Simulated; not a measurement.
# La on Al(111): change of the work function

How does La on the fcc site change the work function of Al(111) as the layer fills?

Main program and level: unnamed code; plane-wave DFT, PBE, built-in PAW.

This is a report of a sequence of runs, with most program output left out.

## (1) The structure

The cell holds 4 atoms: 4 Al. Its edges and angles: a = 2.864 Å, b = 2.864 Å, c = 25.015 Å, α = 90.0°, β = 90.0°, γ = 60.0°. Vacuum lies along c.

## (2) The clean slab

The bare slab comes first, as the zero from which every change is counted. The two lowest layers are held at bulk places and the upper ones relax. The dipole correction removes the false field that a one-sided slab makes across the periodic vacuum, so each face gets a flat vacuum level of its own.

Contents of input.yaml:

```yaml
crystal:
  lattice:
    - [2.8637824638, 0.0, 0.0]
    - [1.4318912319, 2.4801083646, 0.0]
    - [0.0, 0.0, 25.0148057707]
  atoms:
    - { symbol: Al, position: [0.0, 0.0, 0.3597869231] }
    - { symbol: Al, position: [0.3333333333, 0.3333333333, 0.4532623077] }
    - { symbol: Al, position: [0.6666666667, 0.6666666667, 0.5467376923] }
    - { symbol: Al, position: [0.0, 0.0, 0.6402130769] }
kpoints:
  mp_grid: { grid: [12, 12, 1] }
hamiltonian:
  xc: pbe
scf:
  occupations: { method: fermi_dirac, width: 0.1 }
  convergence: { dr2_threshold: 1.0e-08 }
efield:
  axis: 3
  dipole_correction: true
  ramp_position: 0.97
  ramp_width: 0.06
relax:
  f_tol: 0.02
  max_steps: 60
  constraints: [{ sites: [0, 1] }]
output:
  write_potential: true
  write_density: true
  volumetric_format: npy
```

Started as:

```console
> dft run input.yaml --threads 2 --pin off --max-ram 4096MiB --backend cpu --events-out ev --progress --plain --runs-dir out
```

It took 8 s on 2 threads of Intel Xeon Platinum 8259CL at 2.50GHz (Skylake/Cascade Lake), shared host; peak memory 0.43 GiB; 15 s of CPU time.

The steps of the relaxation:

```csv
step,energy less that of the first step (eV),largest force component (eV/Å)
1,0.0000,0.1320
2,-0.0031,0.0570
3,-0.0034,0.0024
```

The run keeps the 6 symmetry operations that it works with, so distortions that break them were not tested.

The atoms that moved most (Å):

```csv
atom,dx,dy,dz,length
Al4,0.000,0.000,-0.057,0.057
Al3,0.000,0.000,-0.053,0.053
```

This step gave:

* energy at zero smearing: -2149.2508 eV
* work function, upper face: 4.021 eV
* dipole along the normal: -7.22e-5 e·Å

Running mean over 2.338 Å of the planar mean; the ramp of the sawtooth is left out. Table of electron's electrostatic potential energy less the Fermi level by z:

z (Å), electron's electrostatic potential energy less the Fermi level (eV) and a bar from the least value:
```
      3.5       4.02 ##############################
      4.0       4.02 ##############################
      4.5       4.02 ##############################
      5.0       4.01 ##############################
      5.5       3.99 ##############################
      6.0       3.92 ##############################
      6.5       3.69 #############################
      7.0       2.91 ##########################
      7.5       1.00 ####################
      8.0      -1.37 ############
      8.5      -3.48 #####
      9.0      -4.40 #
      9.5      -4.56 #
     10.0      -4.58 #
     10.5      -4.60 #
     11.0      -4.61 #
     11.5      -4.65 #
     12.0      -4.78 
     12.5      -4.81 
     13.0      -4.77 
     13.5      -4.65 #
     14.0      -4.62 #
     14.5      -4.62 #
     15.0      -4.59 #
     15.5      -4.56 #
     16.0      -4.37 #
     16.5      -3.33 #####
     17.0      -1.17 ############
     17.5       1.19 ####################
     18.0       3.02 ###########################
     18.5       3.72 #############################
     19.0       3.93 ##############################
     19.5       3.99 ##############################
     20.0       4.01 ##############################
     20.5       4.02 ##############################
     21.0       4.02 ##############################
     21.5       4.02 ##############################
```

The relaxation took 3 steps and lowered the energy by 0.0034 eV; the largest force on the free atoms ends at 0.0024 eV/Å.

The work function of the upper face is 4.02 eV.

## (3) The covered slab, k-mesh 4×4×1, coverage 0.111 ML

System of this step: La/Al(111). The cell holds 37 atoms: 36 Al and 1 La. Cell: a = 8.591 Å, b = 8.591 Å, c = 27.904 Å, α = 90.0°, β = 90.0°, γ = 60.0°. Vacuum lies along c.

The clean slab as it ended is repeated in the plane and the adsorbate is set on one face; the cell's size fixes the coverage, and the k-mesh shrinks with it to keep the sampling density about even. Adsorbate and upper layers relax, since the dipole depends on the height.

Contents of input.yaml:

```yaml
crystal:
  lattice:
    - [8.5913473915, 0.0, 0.0]
    - [4.2956736957, 7.4403250937, 0.0]
    - [0.0, 0.0, 27.9036684952]
  atoms:
    - { symbol: Al, position: [0.0, 0.0, 0.3225382355] }
    - { symbol: Al, position: [0.1111111111, 0.1111111111, 0.4063361272] }
    - { symbol: Al, position: [0.2222222222, 0.2222222222, 0.4882497696] }
    - { symbol: Al, position: [0.0, 0.0, 0.5718786497] }
    - { symbol: Al, position: [0.0, 0.3333333333, 0.3225382355] }
    - { symbol: Al, position: [0.1111111111, 0.4444444444, 0.4063361272] }
    - { symbol: Al, position: [0.2222222222, 0.5555555556, 0.4882497696] }
    - { symbol: Al, position: [0.0, 0.3333333333, 0.5718786497] }
[... 25 atom lines left out ...]
    - { symbol: Al, position: [0.7777777778, 0.7777777778, 0.4063361272] }
    - { symbol: Al, position: [0.8888888889, 0.8888888889, 0.4882497696] }
    - { symbol: Al, position: [0.6666666667, 0.6666666667, 0.5718786497] }
    - { symbol: La, position: [0.1111111111, 0.1111111111, 0.6774617645] }
kpoints:
  mp_grid: { grid: [4, 4, 1] }
hamiltonian:
  xc: pbe
scf:
  occupations: { method: fermi_dirac, width: 0.1 }
  convergence: { dr2_threshold: 1.0e-08 }
efield:
  axis: 3
  dipole_correction: true
  ramp_position: 0.97
  ramp_width: 0.06
relax:
  f_tol: 0.02
  max_steps: 60
  constraints:
    - { sites: [0, 1, 4, 5, 8, 9, 12, 13, 16, 17, 20, 21, 24, 25, 28, 29, 32, 33] }
output:
  write_potential: true
  write_density: true
  volumetric_format: npy
```

Run time: 4.9 min. Hardware: 2 threads; peak memory 2.3 GiB; 9.2 min of CPU time.

Step by step:

```csv
step,energy less that of the first step (eV),largest force component (eV/Å)
1,0.0000,2.0795
2,-0.4066,1.6332
3,-0.6539,0.5514
4,-0.7411,0.1924
5,-0.7539,0.3486
6,-0.7683,0.1269
7,-0.7701,0.0031
```

Forces are held to the 6 operations that the run works with; a distortion that breaks them can't arise in this run.

The atoms that moved most (Å):

```csv
atom,dx,dy,dz,length
La37,0.000,0.000,-0.637,0.637
Al32,0.030,-0.017,0.201,0.204
Al20,-0.030,-0.017,0.201,0.204
Al24,0.000,0.035,0.201,0.204
Al8,0.000,0.058,-0.105,0.120
Al4,-0.051,-0.029,-0.105,0.120
Al16,0.051,-0.029,-0.105,0.120
Al7,0.011,-0.007,0.074,0.075
```

Final coordinates:

```xyz
37
Lattice="8.5913 0.0000 0.0000 4.2957 7.4403 0.0000 0.0000 0.0000 27.9037" Properties=species:S:1:pos:R:3
Al    0.0000    0.0000    9.0000
Al    1.4319    0.8267   11.3383
Al    2.8840    1.6651   13.6042
Al   -0.0506   -0.0292   15.8530
Al    1.4319    2.4801    9.0000
Al    2.8638    3.3068   11.3383
Al    4.3070    4.1270   13.6975
Al    1.4319    2.5385   15.8530
Al    2.8638    4.9602    9.0000
Al    4.2957    5.7869   11.3383
Al    5.7276    6.5903   13.6042
Al    2.8567    4.9643   15.9784
Al    2.8638    0.0000    9.0000
Al    4.2957    0.8267   11.3383
Al    5.7276    1.6664   13.6975
Al    2.9144   -0.0292   15.8530
Al    4.2957    2.4801    9.0000
Al    5.7276    3.3068   11.3383
Al    7.1482    4.1270   13.6975
Al    4.2655    2.4627   16.1585
Al    5.7276    4.9602    9.0000
Al    7.1595    5.7869   11.3383
Al    8.6050    6.6057   13.6183
Al    5.7276    4.9950   16.1585
Al    5.7276    0.0000    9.0000
Al    7.1595    0.8267   11.3383
Al    8.5712    1.6651   13.6042
Al    5.7276   -0.0082   15.9784
Al    7.1595    2.4801    9.0000
Al    8.5913    3.3068   11.3383
Al   10.0232    4.1493   13.6183
Al    7.1896    2.4627   16.1585
Al    8.5913    4.9602    9.0000
Al   10.0232    5.7869   11.3383
Al   11.4415    6.6057   13.6183
Al    8.5984    4.9643   15.9784
La    1.4319    0.8267   18.2667
```

Numbers from this step:

- energy at zero smearing: -25593.0063 eV
- work function, upper face: 2.421 eV
- work function, lower face: 4.059 eV
- dipole along the normal: 0.5786 e·Å
- step between the vacuum levels: -1.638 eV

Running mean over 2.338 Å of the planar mean; the ramp of the sawtooth is left out. The electron's electrostatic potential energy less the Fermi level by z:

```csv
z (Å),electron's electrostatic potential energy less the Fermi level (eV)
4,4.06
5,4.05
6,3.96
7,2.96
8,-1.33
9,-4.38
10,-4.56
11,-4.59
12,-4.70
13,-4.69
14,-4.58
15,-4.48
16,-4.37
17,-2.35
18,0.332
19,1.03
20,1.96
21,2.35
22,2.41
23,2.42
24,2.42
```

The relaxation took 7 steps and lowered the energy by 0.77 eV; the largest force on the free atoms ends at 0.0031 eV/Å.

The covered face has 2.42 eV, -1.60 eV against the clean one; the bare back face has moved by +0.04 eV, a measure of how thin the slab is.

## (4) The covered slab, k-mesh 6×6×1, coverage 0.25 ML

System of this step: La/Al(111). The cell holds 17 atoms: 16 Al and 1 La. Cell: a = 5.728 Å, b = 5.728 Å, c = 27.904 Å, α = 90.0°, β = 90.0°, γ = 60.0°. Vacuum lies along c.

Another coverage, to see how the dipoles act on each other as their distance changes.

Contents of input.yaml:

```yaml
crystal:
  lattice:
    - [5.7275649276, 0.0, 0.0]
    - [2.8637824638, 4.9602167292, 0.0]
    - [0.0, 0.0, 27.9036684952]
  atoms:
    - { symbol: Al, position: [0.0, 0.0, 0.3225382355] }
    - { symbol: Al, position: [0.1666666667, 0.1666666667, 0.4063361272] }
    - { symbol: Al, position: [0.3333333333, 0.3333333333, 0.4882497696] }
    - { symbol: Al, position: [0.0, 0.0, 0.5718786497] }
    - { symbol: Al, position: [0.0, 0.5, 0.3225382355] }
    - { symbol: Al, position: [0.1666666667, 0.6666666667, 0.4063361272] }
    - { symbol: Al, position: [0.3333333333, 0.8333333333, 0.4882497696] }
    - { symbol: Al, position: [0.0, 0.5, 0.5718786497] }
    - { symbol: Al, position: [0.5, 0.0, 0.3225382355] }
    - { symbol: Al, position: [0.6666666667, 0.1666666667, 0.4063361272] }
    - { symbol: Al, position: [0.8333333333, 0.3333333333, 0.4882497696] }
    - { symbol: Al, position: [0.5, 0.0, 0.5718786497] }
    - { symbol: Al, position: [0.5, 0.5, 0.3225382355] }
    - { symbol: Al, position: [0.6666666667, 0.6666666667, 0.4063361272] }
    - { symbol: Al, position: [0.8333333333, 0.8333333333, 0.4882497696] }
    - { symbol: Al, position: [0.5, 0.5, 0.5718786497] }
    - { symbol: La, position: [0.1666666667, 0.1666666667, 0.6774617645] }
kpoints:
  mp_grid: { grid: [6, 6, 1] }
hamiltonian:
  xc: pbe
scf:
  occupations: { method: fermi_dirac, width: 0.1 }
  convergence: { dr2_threshold: 1.0e-08 }
efield:
  axis: 3
  dipole_correction: true
  ramp_position: 0.97
  ramp_width: 0.06
relax:
  f_tol: 0.02
  max_steps: 60
  constraints: [{ sites: [0, 1, 4, 5, 8, 9, 12, 13] }]
output:
  dos: { projected: true, e_range: [-8, 4] }
  write_potential: true
  write_density: true
  volumetric_format: npy
  elf: true
```

Wall time 2.3 min (2 threads); peak memory 1.1 GiB; 4.5 min of CPU time.

The steps of the relaxation:

```csv
step,energy less that of the first step (eV),largest force component (eV/Å)
1,0.0000,1.6582
2,-0.3362,1.3414
3,-0.5496,0.4338
4,-0.6686,0.2856
5,-0.7309,0.1956
6,-0.7631,0.1038
7,-0.7747,0.0460
8,-0.7747,0.0268
9,-0.7753,0.0079
```

Forces are held to the 6 operations that the run works with; a distortion that breaks them can't arise in this run.

The atoms that moved most (Å):

```csv
atom,dx,dy,dz,length
Al16,0.000,0.000,0.912,0.912
La17,0.000,0.000,-0.544,0.544
Al4,-0.022,-0.013,-0.084,0.088
Al8,0.000,0.025,-0.084,0.088
Al12,0.022,-0.013,-0.084,0.088
Al7,0.000,-0.043,-0.007,0.043
Al3,0.037,0.021,-0.007,0.043
Al11,-0.037,0.021,-0.007,0.043
```

Final coordinates:

```
Al La
1.0
     5.72756    0.00000    0.00000
     2.86378    4.96022    0.00000
     0.00000    0.00000   27.90367
Al La
16 1
Direct
  0.00000 0.00000 0.32254
  0.16667 0.16667 0.40634
  0.33766 0.33766 0.48799
  0.99744 0.99744 0.56886
  0.00000 0.50000 0.32254
  0.16667 0.66667 0.40634
  0.33766 0.82469 0.48799
  0.99744 0.50511 0.56886
  0.50000 0.00000 0.32254
  0.66667 0.16667 0.40634
  0.82469 0.33766 0.48799
  0.50511 0.99744 0.56886
  0.50000 0.50000 0.32254
  0.66667 0.66667 0.40634
  0.83333 0.83333 0.48809
  0.50000 0.50000 0.60455
  0.16667 0.16667 0.65797
```

Numbers from this step:

* energy at zero smearing: -14847.0070 eV
* work function, upper face: 2.380 eV
* work function, lower face: 3.959 eV
* dipole along the normal: 0.2480 e·Å
* step between the vacuum levels: -1.580 eV

Running mean over 2.338 Å of the planar mean; the ramp of the sawtooth is left out. Electron's electrostatic potential energy less the Fermi level against z:

```csv
z (Å),electron's electrostatic potential energy less the Fermi level (eV)
4,3.96
5,3.95
6,3.87
7,2.88
8,-1.37
9,-4.39
10,-4.57
11,-4.59
12,-4.78
13,-4.76
14,-4.54
15,-3.88
16,-3.87
17,-3.56
18,-2.81
19,-1.65
20,0.872
21,2.11
22,2.33
23,2.37
24,2.38
```

The density of states has structure finer than the step of the table below, so its rows give means over 0.25 eV, whole bins alone (the curve runs from -8 to 1.2 eV). Peaks (eV: height): -4.660: 13.6, -3.880: 18.7, -2.980: 18.1, -2.560: 15.8, -1.740: 21.5, 0.960: 79.0, 1.020: 98.5.

Table of density of states by energy, zero at the Fermi level; means over each step:

energy (eV), density of states (states/eV a cell) and a bar:
```
    -7.75        4.5 #
    -7.50        4.1 #
    -7.25        3.5 #
    -7.00        3.3 #
    -6.75        3.0 
    -6.50        3.4 #
    -6.25        5.9 ##
    -6.00        5.5 ##
    -5.75        3.8 #
    -5.50        3.1 
    -5.25        2.8 
    -5.00        5.3 ##
    -4.75        8.8 ####
    -4.50        5.4 ##
    -4.25        2.5 
    -4.00        5.4 ##
    -3.75        5.7 ##
    -3.50        7.7 ###
    -3.25        4.6 #
    -3.00        7.9 ###
    -2.75        5.8 ##
    -2.50        9.2 ####
    -2.25        6.5 ##
    -2.00        4.4 #
    -1.75        9.3 ####
    -1.50        6.2 ##
    -1.25        7.1 ###
    -1.00        9.2 ####
    -0.75        9.0 ####
    -0.50        6.6 ###
    -0.25        9.1 ####
     0.00       10.1 #####
     0.25        9.3 ####
     0.50       11.7 ######
     0.75       15.6 ########
     1.00       51.1 ##############################
```

Projected DOS per atom over height of the atomic layer and energy from the Fermi level. Layers: Al4 Al4 Al4 Al3 Al La from below.

Ten even steps from '_' (0.0 states/eV) to '@' (31.4 states/eV), each cell a mean:
```
__________@@
__________..
____________
____________
____________
____________
____________
____________
____________
____________
____________
____________
____________
____________
____________
____________
____________
____________
____________
____________
____________
____________
```
Columns: height of the atomic layer (Å) from 9 to 18.4 (not evenly spaced); rows upwards: energy from the Fermi level (eV) from -7.96 to 1.15.

ELF in the ca plane at fractional y = 0.167, with atoms of Al and La within 0.2 Å of it. It is the smooth field of the valence electrons, not physical close to the nuclei.

Ten even steps from '0' (0.00) to '9' (0.84), each cell a mean:
```
55566766565678776678632355321000000000000000
65566766555678776578752111100000000000000000
66665566666777665678753211111110000000000000
66741136777665445677654332222111000000000000
66621216776654334566554433332211000000000000
66731116776654334566654433322111000000000000
66663357767766555677754321111110000000000000
65666666666677766678753110000110000000000000
55566666555678876678742222210000000000000000
65666666666677766788634688631000000000000000
66763357766665445776338999972100000000000000
66730116766543234665259625984100000000000000
67721216766543224664258403994100000000000000
66741137766654335675349868983100000000000000
66665567666676556787436999852000000000000000
```
Columns run along c (16.0 Å, from fractional 0.34 to 0.92 of the cell), rows up along a (5.7 Å). Atoms in or near the plane, at fractional coordinates: Al at (0.41, 0.17), Al at (0.41, 0.67), La at (0.66, 0.17).

Valence density in the ca plane at fractional y = 0.167, with atoms of Al and La within 0.2 Å of it. It is the smooth field of the valence electrons, not physical close to the nuclei.

Values in e/Å³, 8 rows by 16 columns, each cell a mean:
```
0.2 0.2 0.2 0.2 0.2 0.2 0.2 0.2 0.2 0.1 0.0 0.0 0.0 0.0 0.0 0.0
0.2 0.2 0.2 0.2 0.2 0.2 0.2 0.1 0.1 0.0 0.0 0.0 0.0 0.0 0.0 0.0
0.2 0.1 0.2 0.2 0.2 0.1 0.1 0.1 0.0 0.0 0.0 0.0 0.0 0.0 0.0 0.0
0.2 0.2 0.2 0.2 0.2 0.2 0.2 0.1 0.1 0.0 0.0 0.0 0.0 0.0 0.0 0.0
0.2 0.2 0.2 0.2 0.2 0.2 0.2 0.2 0.2 0.1 0.0 0.0 0.0 0.0 0.0 0.0
0.2 0.2 0.2 0.2 0.2 0.2 0.2 0.2 1.0 0.9 0.1 0.0 0.0 0.0 0.0 0.0
0.2 0.1 0.2 0.2 0.1 0.1 0.2 0.3 1.5 1.4 0.1 0.0 0.0 0.0 0.0 0.0
0.2 0.2 0.2 0.2 0.2 0.2 0.2 0.3 1.1 1.0 0.1 0.0 0.0 0.0 0.0 0.0
```
Columns run along c (16.0 Å, from fractional 0.34 to 0.92 of the cell), rows up along a (5.7 Å). Atoms in or near the plane, at fractional coordinates: Al at (0.41, 0.17), Al at (0.41, 0.67), La at (0.66, 0.17).

Electrostatic potential energy in the ca plane at fractional y = 0.167, with atoms of Al and La within 0.2 Å of it. With pseudopotentials it is smooth inside the atoms' cores, unlike the true potential.

Values in eV, 8 rows by 16 columns, each cell a mean:
```
 -1   0   0  -4  -8  -2 -10   0  -2  -2   2   4   4   4   4   4
  0 -10  -8  -1  -3   1  -3   2   4   3   4   4   4   4   4   4
 -1 -11 -11   1   2   3   2   4   4   4   4   4   4   4   4   4
  0 -11  -8  -1  -2   1  -3   3   4   3   4   4   4   4   4   4
 -1   0   0  -4  -8  -2 -10   0  -2  -2   2   4   4   4   4   4
  0 -10  -8  -1  -2   1  -3  -2 -19 -17  -1   3   4   4   4   4
 -1 -11 -11   1   2   3   2  -4 -21 -21  -3   3   4   4   4   4
  0 -11  -8   0  -1   1  -2  -2 -20 -18  -1   3   4   4   4   4
```
Columns run along c (16.0 Å, from fractional 0.34 to 0.92 of the cell; values clipped at the 3rd and 97th percentile), rows up along a (5.7 Å). Atoms in or near the plane, at fractional coordinates: Al at (0.41, 0.17), Al at (0.41, 0.67), La at (0.66, 0.17).

The relaxation took 9 steps and lowered the energy by 0.78 eV; the largest force on the free atoms ends at 0.0079 eV/Å.

By hand: a sheet of dipoles makes a step −p/(ε₀A) in the electron's potential. With e/ε₀ = 180.95 V·Å, p = 0.2480 e·Å and A = 28.41 Å², that is −180.95 × (0.2480) / 28.41 = -1.580 eV, and the two vacuum levels of the run differ by -1.580 eV.

The covered face has 2.38 eV, -1.64 eV against the clean one; the bare back face has moved by -0.06 eV, a measure of how thin the slab is.

## (5) Work function against coverage

This step: plane-wave DFT, PBE, built-in PAW; work function against coverage.

The runs are now put side by side.

Numbers from this step:

```
work function of the clean face     : 4.021 eV
largest change of the work function : -1.641 eV
```

Table of work function of the covered face by coverage:

```csv
coverage (adsorbates/nm²),work function of the covered face (eV)
0.00,4.02
1.56,2.42
3.52,2.38
```

The dipole per adsorbate comes from the change of the cell's dipole. Coverage, by row:

```csv
coverage (1/nm²),coverage (ML),work function (eV),change (eV),"dipole per adsorbate, positive end outwards (debye)",mean height of the added atoms over the highest substrate atom (Å)
1.564,0.1111,2.421,-1.599,2.782,2.108
3.52,0.25,2.38,-1.641,1.193,1.491
```

## (6) Summary of results

| Quantity | Value |
| --- | --- |
| work function of the clean face | 4.02 eV |
| work function at 0.11 ML | 2.42 eV |
| work function at 0.25 ML | 2.38 eV |
| dipole per adsorbate at 0.11 ML, positive end outwards | 2.78 D |

La lowers the work function of Al(111) at the lowest coverage, by 1.60 eV: the adsorbate layer has its positive end outwards. The slab has 4 layers, at the tabulated experimental lattice constant, one starting site was run, and quantum-size effects of a slab this thin can reach one or two tenths of an eV. The main runs have no spin polarisation; a magnetic state could lie lower and would change these results.

[Logs are printed without paths, hosts, clocks, repeated set-up lines and the standing remarks that a program may print on its own settings, such as how far it seeks lower states.]

[Hosts, paths, dates, database ids (printed as entryN), source tags and the programs' standing remarks are cut or masked in the printed files.]

[Maps of the electrostatic potential energy from the program leave out the sawtooth potential of an applied field or a dipole correction, so their vacuum need not be flat; planar profiles and work functions include it.]

[The density of states shown here was stored with 400 of the rows of the run's finer table, so its peaks can read low, often by over a quarter, or be missed, and its means over a window can be off by a tenth or more.]
